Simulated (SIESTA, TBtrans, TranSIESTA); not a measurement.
# Green-function transport: 11 atomic layers of InAs(001), As-terminated, between Mo(100) leads (relaxed at zero bias, lead layers held), part 4 of 4

Which level of theory is enough for the transmission of 11 atomic layers of InAs(001), As-terminated, between Mo(100) leads (relaxed at zero bias, lead layers held)? The current runs along the third cell vector; the first and last atoms are layers of the leads.

SIESTA 5.4.2, TranSIESTA 5.4.2 and TBtrans 5.4.2; PBE, numerical atomic orbitals (DZP), PseudoDojo norm-conserving files converted to PSML; other levels are named step by step (the session's first sound run).

So far, conductance (G₀): step 6 (transmission at zero bias) 0.109; step 8 (case basis SZP, periodic cell) 0.115; step 10 (LDA PseudoDojo norm-conserving, case functional LDA, periodic …) 0.109.

## 11. Self-consistent junction, 0 V

This step: PBE, numerical atomic orbitals (DZP), PseudoDojo norm-conserving files converted to PSML; periodic run of the junction (SIESTA 5.4.2).

 The transverse mesh named in this case acts in the transmission step alone.

Input file DEV.fdf:

```
SystemLabel DEV
NumberOfAtoms 37
NumberOfSpecies 3
%block ChemicalSpeciesLabel
  1 42 Mo
  2 33 As
  3 49 In
%endblock ChemicalSpeciesLabel
LatticeConstant 1.0 Ang
%block LatticeVectors
  4.468915 0.000000 0.000000
  0.000000 4.468915 0.000000
  0.000000 0.000000 37.550315
%endblock LatticeVectors
AtomicCoordinatesFormat Ang
%block AtomicCoordinatesAndAtomicSpecies
  0.000000 0.000000 0.790000 1
  2.234457 2.234457 0.790000 1
  2.234457 0.000000 2.370000 1
  0.000000 2.234457 2.370000 1
  0.000000 0.000000 3.950000 1
  2.234457 2.234457 3.950000 1
  2.234457 0.000000 5.530000 1
  0.000000 2.234457 5.530000 1
  -0.000001 -0.000000 7.080755 1
  2.234457 2.234457 7.145986 1
  2.234457 -0.000001 8.637155 1
  -0.000001 2.234457 8.597558 1
  -0.000000 -0.000001 10.015338 2
  2.234457 -0.000000 11.852487 3
  2.234457 2.234457 13.420650 2
  -0.000000 2.234457 14.966003 3
  -0.000000 -0.000000 16.478594 2
  2.234457 0.000000 17.985143 3
  2.234457 2.234458 19.491730 2
  -0.000000 2.234457 21.003476 3
  -0.000000 -0.000000 22.547415 2
  2.234457 -0.000000 24.112348 3
  2.234456 2.234457 25.946148 2
  2.234457 -0.000001 27.325353 1
  -0.000001 2.234457 27.365478 1
  -0.000001 -0.000001 28.818436 1
  2.234457 2.234457 28.880739 1
  2.234457 -0.000001 30.443827 1
  -0.000001 2.234457 30.437390 1
  0.000000 0.000000 32.020315 1
  2.234457 2.234457 32.020315 1
  2.234457 0.000000 33.600315 1
  0.000000 2.234457 33.600315 1
  0.000000 0.000000 35.180315 1
  2.234457 2.234457 35.180315 1
  2.234457 0.000000 36.760315 1
  0.000000 2.234457 36.760315 1
%endblock AtomicCoordinatesAndAtomicSpecies
XC.Functional GGA
XC.Authors PBE
PAO.BasisSize DZP
PAO.EnergyShift 0.01 Ry
PAO.SplitNorm 0.15
Mesh.Cutoff 300 Ry
ElectronicTemperature 300 K
Spin non-polarized
MaxSCFIterations 200
SCF.MustConverge true
SCF.DM.Tolerance 0.0001
SCF.H.Tolerance 0.001 eV
SCF.Mixer.Method Pulay
SCF.Mixer.Weight 0.05
SCF.Mixer.History 10
WriteMullikenPop 1
%block kgrid.MonkhorstPack
  6 0 0 0.0
  0 6 0 0.0
  0 0 2 0.0
%endblock kgrid.MonkhorstPack
%block TS.Elecs
  Left
  Right
%endblock TS.Elecs
%block TS.Elec.Left
  HS ELEC.TSHS
  DM-init bulk
  chemical-potential Left
  semi-inf-direction -A3
  electrode-position 1
  bulk true
  Eta 0.0001 eV
  Out-of-core true
  tbt.Out-of-core false
%endblock TS.Elec.Left
%block TS.Elec.Right
  HS ELEC.TSHS
  DM-init bulk
  chemical-potential Right
  semi-inf-direction +A3
  electrode-position end -1
  bulk true
  Eta 0.0001 eV
  Out-of-core true
  tbt.Out-of-core false
%endblock TS.Elec.Right
%block TS.ChemPots
  Left
  Right
%endblock TS.ChemPots
%block TS.ChemPot.Left
  mu V/2
  contour.eq
    begin
      C-Left
      T-Left
    end
%endblock TS.ChemPot.Left
%block TS.Contour.C-Left
  part circle
  from -80.0 eV + V/2 to -10 kT + V/2
  points 40
  method g-legendre
%endblock TS.Contour.C-Left
%block TS.Contour.T-Left
  part tail
  from prev to inf
  points 10
  method g-fermi
%endblock TS.Contour.T-Left
%block TS.ChemPot.Right
  mu -V/2
  contour.eq
    begin
      C-Right
      T-Right
    end
%endblock TS.ChemPot.Right
%block TS.Contour.C-Right
  part circle
  from -80.0 eV - V/2 to -10 kT - V/2
  points 40
  method g-legendre
%endblock TS.Contour.C-Right
%block TS.Contour.T-Right
  part tail
  from prev to inf
  points 10
  method g-fermi
%endblock TS.Contour.T-Right
TS.Elecs.Neglect.Principal true
TS.Contours.Eq.Pole 2.5 eV
%block TS.Contours.nEq
  neq
%endblock TS.Contours.nEq
%block TS.Contour.nEq.neq
  part line
  from -|V|/2 - 5 kT to |V|/2 + 5 kT
  delta 0.02 eV
  method mid-rule
%endblock TS.Contour.nEq.neq
Diag.ParallelOverK true
SaveElectrostaticPotential true
DM.UseSaveDM true
SolutionMethod diagon
TS.HS.Save true
```

The run is started by

```console
$ OMP_NUM_THREADS=1 mpirun -n 4 siesta DEV.fdf > dense.scf0.out
```

Output:

```text
[...]
initatomlists: Number of atoms, orbitals, and projectors:     37   692   666
siesta: k-grid: Number of k-points = 46
Attempting to read DM from file... Failed...
InitMesh: MESH = 48 x 48 x 400 = 921600
[...]
iscf     Eharris(eV)        E_KS(eV)     FreeEng(eV)     dDmax    Ef(eV) dHmax(eV)
[...]
scf:   27   -76047.073668   -76047.073668   -76047.117828  0.000064 -3.497806  0.002052
   scf:   28   -76047.073657   -76047.073662   -76047.117829  0.000072 -3.497881  0.001546
   scf:   29   -76047.073662   -76047.073662   -76047.117829  0.000005 -3.497887  0.001355
   scf:   30   -76047.073666   -76047.073664   -76047.117829  0.000027 -3.497910  0.000282
[...]
SCF Convergence by DM+H criterion
max |DM_out - DM_in|         :     0.0000268540
max |H_out - H_in|      (eV) :     0.0002816776
SCF cycle converged after 30 iterations
siesta:         Total =  -76047.073664
siesta:         Fermi =      -3.497910
Job completed
```

It took 8.6 min on 4 MPI ranks of Arm Neoverse V1, shared host; peak memory 1.8 GiB.

Counted from each run's Fermi level, the end layer's on-site energies lie 0.0065 eV from those of the bulk electrode, a small step on average.

## 12. T(E) at 0 V

This step: PBE, numerical atomic orbitals (DZP), PseudoDojo norm-conserving files converted to PSML; Hamiltonian of the periodic cell between leads' self-energies (TBtrans 5.4.2).

Input file TBT.fdf:

```
TS.Voltage 0 eV
TBT.HS DEV.TSHS
%block TBT.k
  24 0 0 0.0
  0 24 0 0.0
  0 0 1 0.0
%endblock TBT.k
%block TBT.Contour.line
  from -0.62 eV to 0.62 eV
  delta 0.04 eV
  method mid-rule
%endblock TBT.Contour.line
TBT.T.Bulk true
TBT.DOS.Gf true
TBT.T.Eig 0
TBT.Elecs.Eta 0.0001 eV
%include DEV.fdf
```

The run is started by

```console
$ OMP_NUM_THREADS=1 mpirun -n 4 tbtrans TBT.fdf > dense.tbt0.out
```

Output:

```text
[set-up: chosen lines alone; mixer, timer, moment and ruler lines and repeats of a warning are left out throughout]
                           *  WELCOME TO TBtrans  *
reinit: Reading from file TBT.fdf
reinit: System Label: DEV
tbt: Number of transport k-points = 290
tbt: Electronic temperature (reference)             =  300.0000 K
tbt: No applied bias
tbt:           >> Electrodes <<
tbt: >> Left
tbt:   Chemical shift                               =    0.000000 eV
tbt:   Electronic temperature                       =  300.000000 K
[...]
Overlap          :  S(122,7608)|@R=2 = -0.528E-11
 Right principal cell is extending out with 128 elements:
    Atom 1 connects with atom 7
    Orbital 8 connects with orbital 122
    Hamiltonian value: |H(8,11522)|@R=-2 =  0.431E-06 eV
    Overlap          :  S(8,11522)|@R=-2 = -0.528E-11
Region (21): [A]-device
  [ 9 -- 29 ]
  [ 1 -- 8 ]
  [ 9 -- 14 ]
  [ 30 -- 37 ]
  [ 22 -- 29 ]
Region (4): [TRI] device region
tbt: [memory] sum of electrode and sparse: 20.162 MB
tbt: Estimated file size of DEV.TBT.nc: 23.851 MB
[...]
Currents (ensure entire Fermi function window):
Left -> Right, V [V] / I [A]:  0.00000     V /  0.00000     A
Left -> Right, V [V] / P [W]:  0.00000     V /  0.00000     W
```

The job ended after 15 min (4 MPI ranks; peak memory 0.27 GiB).

One spin. Table of transmission by energy, zero at the Fermi level:

| energy (eV) | transmission |
| --- | --- |
| -0.600 | 0.0296 |
| -0.560 | 0.0142 |
| -0.480 | 0.0147 |
| -0.440 | 0.0203 |
| -0.360 | 0.0483 |
| -0.320 | 0.0434 |
| -0.240 | 0.0546 |
| -0.200 | 0.0776 |
| -0.160 | 0.0969 |
| -0.080 | 0.0984 |
| -0.040 | 0.104 |
| 0.000 | 0.112 |
| 0.040 | 0.110 |
| 0.080 | 0.0869 |
| 0.160 | 0.0301 |
| 0.200 | 0.0356 |
| 0.240 | 0.0267 |
| 0.320 | 0.0360 |
| 0.360 | 0.0403 |
| 0.440 | 0.0435 |
| 0.480 | 0.0671 |
| 0.560 | 0.0888 |
| 0.600 | 0.108 |

The conductance is 0.105 G0, 3.4 % under that of the case periodic cell. Per area that is a resistance of 0.0245 Ω µm².

## 13. The ladder of levels

This step: transmission of one junction over levels of basis, functional and code, with cost (SIESTA post-processed).

The levels are set side by side. They share one geometry, unless a row names other leads, so they differ by the settings that each row names.

Times from shared hosts; unsound rungs are left out. Ladder, by row:

| level | program | T at E_F, sum over listed spins | conductance (G0) | r.m.s. of T(E) from the first row | core-minutes, all zero-bias steps |
| --- | --- | --- | --- | --- | --- |
| periodic cell | TBtrans | 0.1263 | 0.1088 | 0 | 51.84 |
| basis SZP, periodic cell | TBtrans | 0.1311 | 0.1148 | 0.006777 | 22.42 |
| functional LDA, periodic cell | TBtrans | 0.1276 | 0.1089 | 0.01043 | 53 |
| periodic cell, transverse k mesh 24×24 | TBtrans | 0.1124 | 0.1051 | 0.00915 | 97.47 |

1e-10 stands for smaller values and for energies where a level's lead has no channel. Transmission against energy, zero at the Fermi level:

| energy (eV) | periodic cell | basis SZP, periodic cell | functional LDA, periodic cell | periodic cell, transverse k mesh … |
| --- | --- | --- | --- | --- |
| -0.600 | 0.0250 | 0.0170 | 0.0376 | 0.0296 |
| -0.520 | 0.0215 | 0.0222 | 0.0220 | 0.0120 |
| -0.440 | 0.0146 | 0.0119 | 0.0224 | 0.0203 |
| -0.360 | 0.0403 | 0.0503 | 0.0436 | 0.0483 |
| -0.280 | 0.0589 | 0.0653 | 0.0736 | 0.0482 |
| -0.240 | 0.0461 | 0.0496 | 0.0562 | 0.0546 |
| -0.160 | 0.0814 | 0.0769 | 0.0917 | 0.0969 |
| -0.080 | 0.0935 | 0.0995 | 0.0949 | 0.0984 |
| 0.000 | 0.126 | 0.131 | 0.128 | 0.112 |
| 0.080 | 0.0862 | 0.0916 | 0.105 | 0.0869 |
| 0.160 | 0.0230 | 0.0231 | 0.0255 | 0.0301 |
| 0.240 | 0.0153 | 0.0149 | 0.0181 | 0.0267 |
| 0.360 | 0.0370 | 0.0325 | 0.0444 | 0.0403 |
| 0.440 | 0.0497 | 0.0458 | 0.0636 | 0.0435 |
| 0.520 | 0.0724 | 0.0689 | 0.0918 | 0.0763 |
| 0.600 | 0.120 | 0.117 | 0.130 | 0.108 |

## 14. Results

```
conductance, periodic cell                                                           : 0.109 G₀
conductance, basis SZP, periodic cell                                                : 0.115 G₀
conductance, functional LDA, periodic cell                                           : 0.109 G₀
conductance, periodic cell, transverse k mesh 24×24                                  : 0.105 G₀
largest force component left on a free atom in the relaxation shown, at its settings : 0.0752 eV/Å
```

In words: The conductance is 0.109 G0 by periodic cell and spans 0.105 (periodic cell, transverse k mesh 24×24) to 0.115 G0 (basis SZP, periodic cell) over the 4 levels of the ladder counted here; side tests aren't counted. So the choice hardly matters here. In the case periodic cell the junction passes 3.3 % of what the lead's channels allow. Among rungs that give a conductance the cost spans 22 to 97 core-minutes on shared hosts, where costs within about 30 % count as alike and the number of cycles enters too; among the ladder's rungs the cheapest within 10 % of the conductance by periodic cell is basis SZP, periodic cell, a match at the Fermi level that need not hold over the whole curve. In the case periodic cell T(E) doesn't run one way near the Fermi level; it lies from 0.086 to 0.13 within 0.08 eV. T(E) is not on one transverse mesh throughout (12×12 and 24×24), so differences between cases hold the meshes' errors too. The barrier is strained to the lead's lattice, with one termination and registry; semilocal functionals give it too small a gap. Of the session's 16 records, 4 are not shown: repeated electrode runs and relaxations, cycles of the same form as earlier ones, some side tests of settings, or summaries that rest on unsound runs.

[Logs are printed without paths, hosts, clocks, repeated set-up lines and the standing remarks that a program may print on its own settings, such as how far it seeks lower states.]

[Hosts, paths, dates, database ids (printed as entryN), source tags and the programs' standing remarks are cut or masked in the printed files.]

[The hand estimate by Mott's formula is printed only where it lies within 25 % of the full integral.]
